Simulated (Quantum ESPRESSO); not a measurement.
# 2H-MoSe2, 1 layer, rectangular cell: a series in strain along the second axis, part 3 of 7

Aim: how the results for 2H-MoSe2, 1 layer, rectangular cell change with strain along the second axis.

Quantum ESPRESSO 7.5; plane-wave DFT, PBE, GBRV ultrasoft pseudopotentials.

So far. Step 2 (Variable-cell relaxation of the reference):  The last row is no step: it is a fresh SCF in the final cell with a new plane-wave basis, +0 meV from the row before. Step 3 (Relaxation with pw.x, -4 %): The relaxation lowers the energy by 4 meV an atom.

## (4) Ground state, -4 %

The self-consistent run of this member.

The input, m0.scf.in:

```
&control
  prefix = 'm0.scf'
  outdir = './out'
  pseudo_dir = './pseudo'
  calculation = 'scf'
  tprnfor = .true.
/
&system
  ibrav = 0
  nat = 6
  ntyp = 2
  ecutwfc = 40
  ecutrho = 200
  occupations = 'smearing'
  smearing = 'fd'
  degauss = 0.002
  nbnd = 30
/
&electrons
  conv_thr = 1e-09
  mixing_beta = 0.4
  electron_maxstep = 120
  mixing_mode = 'plain'
/
ATOMIC_SPECIES
  Se  78.9710  se_pbe_v1.uspp.F.UPF
  Mo  95.9500  mo_pbe_v1.uspp.F.UPF
CELL_PARAMETERS angstrom
  3.31832021700000 0.00000000000000 0.00000000000000
  0.00000000000000 5.51758882080000 0.00000000000000
  0.00000000000000 0.00000000000000 18.53106367400000
ATOMIC_POSITIONS crystal
  Se  0.999999999900 0.334315282300 0.408669661300
  Se  0.500000000000 0.834315272500 0.408669643100
  Mo  0.000000000000 -0.001963897000 0.500000000000
  Mo  0.500000000000 0.498036121000 0.500000000000
  Se  0.999999999900 0.334315282300 0.591330338700
  Se  0.500000000000 0.834315272500 0.591330356900
K_POINTS automatic
  10 6 1 0 0 0
```

Command:

```sh
$ OMP_NUM_THREADS=1 mpirun -n 4 pw.x -nk 4 -in m0.scf.in > m0.scf.out
```

The program printed:

```text
[banner, memory and clock lines left out]
Program PWSCF v.7.5 starts
[citation notice left out]

[...]
Message from routine setup:
[...]
bravais-lattice index     =            0
     lattice parameter (alat)  =       6.2707  a.u.
     unit-cell volume          =    2289.6261 (a.u.)^3
     number of atoms/cell      =            6
     number of atomic types    =            2
     number of electrons       =        52.00
     number of Kohn-Sham states=           30
     kinetic-energy cutoff     =      40.0000  Ry
     charge density cutoff     =     200.0000  Ry
     scf convergence threshold =      1.0E-09
     mixing beta               =       0.4000
     number of iterations used =            8  plain     mixing
     Exchange-correlation= SLA  PW   PBE  PBE
                           (   1   4   3   4   0   0   0)

[...]
PseudoPot. # 1 for Se read from file:
     ./pseudo/se_pbe_v1.uspp.F.UPF
     Pseudo is Ultrasoft + core correction, Zval =  6.0
     Generated by new atomic code, or converted to UPF format
     Using radial grid of  877 points,  6 beta functions with:
                l(1) =   0
                l(2) =   0
                l(3) =   1
                l(4) =   1
                l(5) =   2
                l(6) =   2
     Q(r) pseudized with  8 coefficients,  rinner =    1.300   1.300   1.300
                                                       1.300   1.300

     PseudoPot. # 2 for Mo read from file:
     ./pseudo/mo_pbe_v1.uspp.F.UPF
     Pseudo is Ultrasoft + core correction, Zval = 14.0
     Generated by new atomic code, or converted to UPF format
     Using radial grid of  889 points,  6 beta functions with:
                l(1) =   0
                l(2) =   0
                l(3) =   1
                l(4) =   1
                l(5) =   2
                l(6) =   2
     Q(r) pseudized with  6 coefficients,  rinner =    1.000   1.000   1.000
                                                       1.000   1.000

     atomic species   valence    mass     pseudopotential
     Se                6.00    78.97100     Se( 1.00)
     Mo               14.00    95.95000     Mo( 1.00)

      4 Sym. Ops. (no inversion) found

[...]
number of k points=    24  Fermi-Dirac smearing, width (Ry)=  0.0020
[...]
Dense  grid:   109319 G-vectors     FFT dimensions: (  30,  48, 160)

     Smooth grid:    78277 G-vectors     FFT dimensions: (  25,  45, 144)

     Initial potential from superposition of free atoms

     starting charge      51.9976, renormalised to      52.0000

     negative rho (up, down):  4.701E-03 0.000E+00
     Starting wfcs are   42 randomized atomic wfcs

     per-process dynamical memory:    97.9 Mb

     Self-consistent Calculation

     iteration #  1     ecut=    40.00 Ry     beta= 0.40
     Davidson diagonalization with overlap
     ethr =  1.00E-02,  avg # of iterations =  2.0

     Threshold (ethr) on eigenvalues was too large:
     Diagonalizing with lowered threshold

     Davidson diagonalization with overlap
     ethr =  9.23E-04,  avg # of iterations =  1.1

     negative rho (up, down):  4.868E-03 0.000E+00

     total energy              =    -453.18456112 Ry
     estimated scf accuracy    <       0.51130329 Ry

     iteration #  2     ecut=    40.00 Ry     beta= 0.40
[...]
negative rho (up, down):  4.735E-03 0.000E+00

[...]
total energy              =    -453.24176237 Ry
     estimated scf accuracy    <       1.23698190 Ry

     iteration #  3     ecut=    40.00 Ry     beta= 0.40
[...]
negative rho (up, down):  4.740E-03 0.000E+00

[...]
total energy              =    -453.36769454 Ry
     estimated scf accuracy    <       0.02015764 Ry

     iteration #  4     ecut=    40.00 Ry     beta= 0.40
[...]
negative rho (up, down):  4.793E-03 0.000E+00

[...]
total energy              =    -453.37034938 Ry
     estimated scf accuracy    <       0.06322465 Ry

     iteration #  5     ecut=    40.00 Ry     beta= 0.40
[...]
negative rho (up, down):  4.817E-03 0.000E+00

[...]
total energy              =    -453.37996871 Ry
     estimated scf accuracy    <       0.00334737 Ry

     iteration #  6     ecut=    40.00 Ry     beta= 0.40
[...]
negative rho (up, down):  4.823E-03 0.000E+00

[...]
total energy              =    -453.38028215 Ry
     estimated scf accuracy    <       0.00020171 Ry

[...]
iteration # 12     ecut=    40.00 Ry     beta= 0.40
[...]
negative rho (up, down):  4.827E-03 0.000E+00

[...]
total energy              =    -453.38039966 Ry
     estimated scf accuracy    <       0.00000006 Ry

     iteration # 13     ecut=    40.00 Ry     beta= 0.40
[...]
negative rho (up, down):  4.827E-03 0.000E+00

[...]
total energy              =    -453.38039966 Ry
     estimated scf accuracy    <          5.7E-09 Ry

     iteration # 14     ecut=    40.00 Ry     beta= 0.40
[...]
negative rho (up, down):  4.827E-03 0.000E+00

[...]
total energy              =    -453.38039966 Ry
     estimated scf accuracy    <          4.9E-09 Ry

     iteration # 15     ecut=    40.00 Ry     beta= 0.40
[...]
negative rho (up, down):  4.827E-03 0.000E+00

[...]
End of self-consistent calculation

          k = 0.0000 0.0000 0.0000 (  9827 PWs)   bands (ev):

   -60.5240 -60.4922 -34.7529 -34.7038 -34.6358 -34.5810 -34.4990 -34.4378
   -14.0810 -13.1127 -12.0366 -11.9107  -5.4879  -5.2566  -4.7050  -3.5738
    -2.7074  -1.9287  -1.7982  -1.6701  -1.5014  -0.8505  -0.5802  -0.5277
    -0.3341  -0.2033   2.3997   2.7414   3.1860   3.3077

          k = 0.0000 0.1002 0.0000 (  9843 PWs)   bands (ev):

   -60.5219 -60.4943 -34.7323 -34.6992 -34.6404 -34.5756 -34.5046 -34.4594
   -13.9751 -13.0495 -12.2251 -12.0167  -5.2382  -5.1270  -4.4648  -3.5333
    -2.6168  -1.9985  -1.8237  -1.7907  -1.6283  -1.0348  -0.5845  -0.5286
    -0.5046  -0.2032   2.3332   2.5368   3.0569   3.1434

[...]
the Fermi energy is     1.0651 ev

!    total energy              =    -453.38039966 Ry
     estimated scf accuracy    <          8.1E-10 Ry
     smearing contrib. (-TS)   =      -0.00000000 Ry
     internal energy E=F+TS    =    -453.38039966 Ry

     The total energy is F=E-TS. E is the sum of the following terms:
     one-electron contribution =   -1842.41783407 Ry
     hartree contribution      =     924.76055810 Ry
     xc contribution           =    -157.72079166 Ry
     ewald contribution        =     621.99766797 Ry

     convergence has been achieved in  15 iterations

     negative rho (up, down):  4.827E-03 0.000E+00

     Forces acting on atoms (cartesian axes, Ry/au):

     atom    1 type  1   force =     0.00000000   -0.00006976    0.00003846
     atom    2 type  1   force =     0.00000000   -0.00006913    0.00003868
     atom    3 type  2   force =     0.00000000    0.00013883    0.00000000
     atom    4 type  2   force =     0.00000000    0.00013895    0.00000000
     atom    5 type  1   force =     0.00000000   -0.00006976   -0.00003846
     atom    6 type  1   force =     0.00000000   -0.00006913   -0.00003868

     Total force =     0.000253     Total SCF correction =     0.000063
     SCF correction compared to forces is large: reduce conv_thr to get better values

[...]
```

It took 67 s on 4 MPI ranks of Arm Neoverse V1, shared host; peak memory 0.79 GiB; 4.4 min of CPU time.

Numbers from this step:

| Item | Value |
| --- | --- |
| free energy | -6168.5546 eV |
| Fermi energy | 1.065 eV |
| valence top, on the run's zero | 0.2811 eV |
| conduction bottom, on the run's zero | 1.814 eV |
| gap by band count | 1.533 eV |

## (5) Electrostatic potential, -4 %

plot_num = 11 writes the bare and Hartree potential, from which vacuum levels or, in a crystal, the mean potential are read.

The input, m0.pot.in:

```
&inputpp
  prefix = 'm0.scf'
  outdir = './out'
  filplot = 'm0.pot.dat'
  plot_num = 11
/
```

Command:

```sh
$ OMP_NUM_THREADS=1 mpirun -n 4 pp.x -in m0.pot.in > m0.pot.out
```

The program printed:

```text
[banner, memory and clock lines left out]
Program POST-PROC v.7.5 starts

          URL

     ./out/m0.scf.save/

     IMPORTANT: XC functional enforced from input :
     Exchange-correlation= PBE
                           (   1   4   3   4   0   0   0)
     Any further DFT definition will be discarded
     Please, verify this is what you really want

     negative rho (up, down):  4.827E-03 0.000E+00

     Calling punch_plot, plot_num =  11
     Writing data to file  m0.pot.dat
     Message from routine chdens:
     namelist plot not found or invalid, exiting
```

The job ended after 1.1 s (4 MPI ranks; peak memory 0.12 GiB; 4.1 s of CPU time).

Read from the output:

| Item | Value |
| --- | --- |
| slope of the potential above | 9.51e-5 eV/Å |
| upper vacuum line continued to the top atoms, over the valence top | 5.244 eV |
| slope of the potential below | -5.98e-5 eV/Å |
| lower vacuum line continued to the bottom atoms, over the valence top | 5.245 eV |
| vacuum level at the upper face over the valence top of the mesh | 5.245 eV |
| vacuum level at the lower face over the valence top of the mesh | 5.245 eV |

Electrostatic potential energy of an electron; zero at the highest filled level of the SCF mesh. Potential energy, planar mean against z:

z (Å), potential energy, planar mean (eV) and a bar from the least value:
```
      0.0        5.2 ##############################
      0.5        5.2 ##############################
      1.0        5.2 ##############################
      1.5        5.2 ##############################
      2.0        5.2 ##############################
      2.5        5.2 ##############################
      3.0        5.2 ##############################
      3.5        5.2 ##############################
      4.0        5.2 ##############################
      4.5        5.2 ##############################
      5.0        5.2 ##############################
      5.5        5.1 ##############################
      6.0        4.7 #############################
      6.5        3.0 ############################
      7.0       -4.8 ###################
      7.5      -16.3 ######
      8.0      -10.3 #############
      8.5       -5.9 ##################
      9.0      -20.9 #
      9.5      -22.0 
     10.0       -6.4 #################
     10.5       -9.6 ##############
     11.0      -16.6 ######
     11.5       -5.6 ##################
     12.0        2.7 ###########################
     12.5        4.7 #############################
     13.0        5.1 ##############################
     13.5        5.2 ##############################
     14.0        5.2 ##############################
     14.5        5.2 ##############################
     15.0        5.2 ##############################
     15.5        5.2 ##############################
     16.0        5.2 ##############################
     16.5        5.2 ##############################
     17.0        5.2 ##############################
     17.5        5.2 ##############################
     18.0        5.2 ##############################
```

(Part 3 of 7 ends here.)

[Logs are printed without paths, hosts, clocks, repeated set-up lines and the standing remarks that a program may print on its own settings, such as how far it seeks lower states.]

[Hosts, paths, dates, database ids (printed as entryN), source tags and the programs' standing remarks are cut or masked in the printed files.]

[Maps of the electrostatic potential energy from the unnamed code leave out the sawtooth potential of an applied field or a dipole correction, so their vacuum need not be flat; planar profiles and work functions include it.]
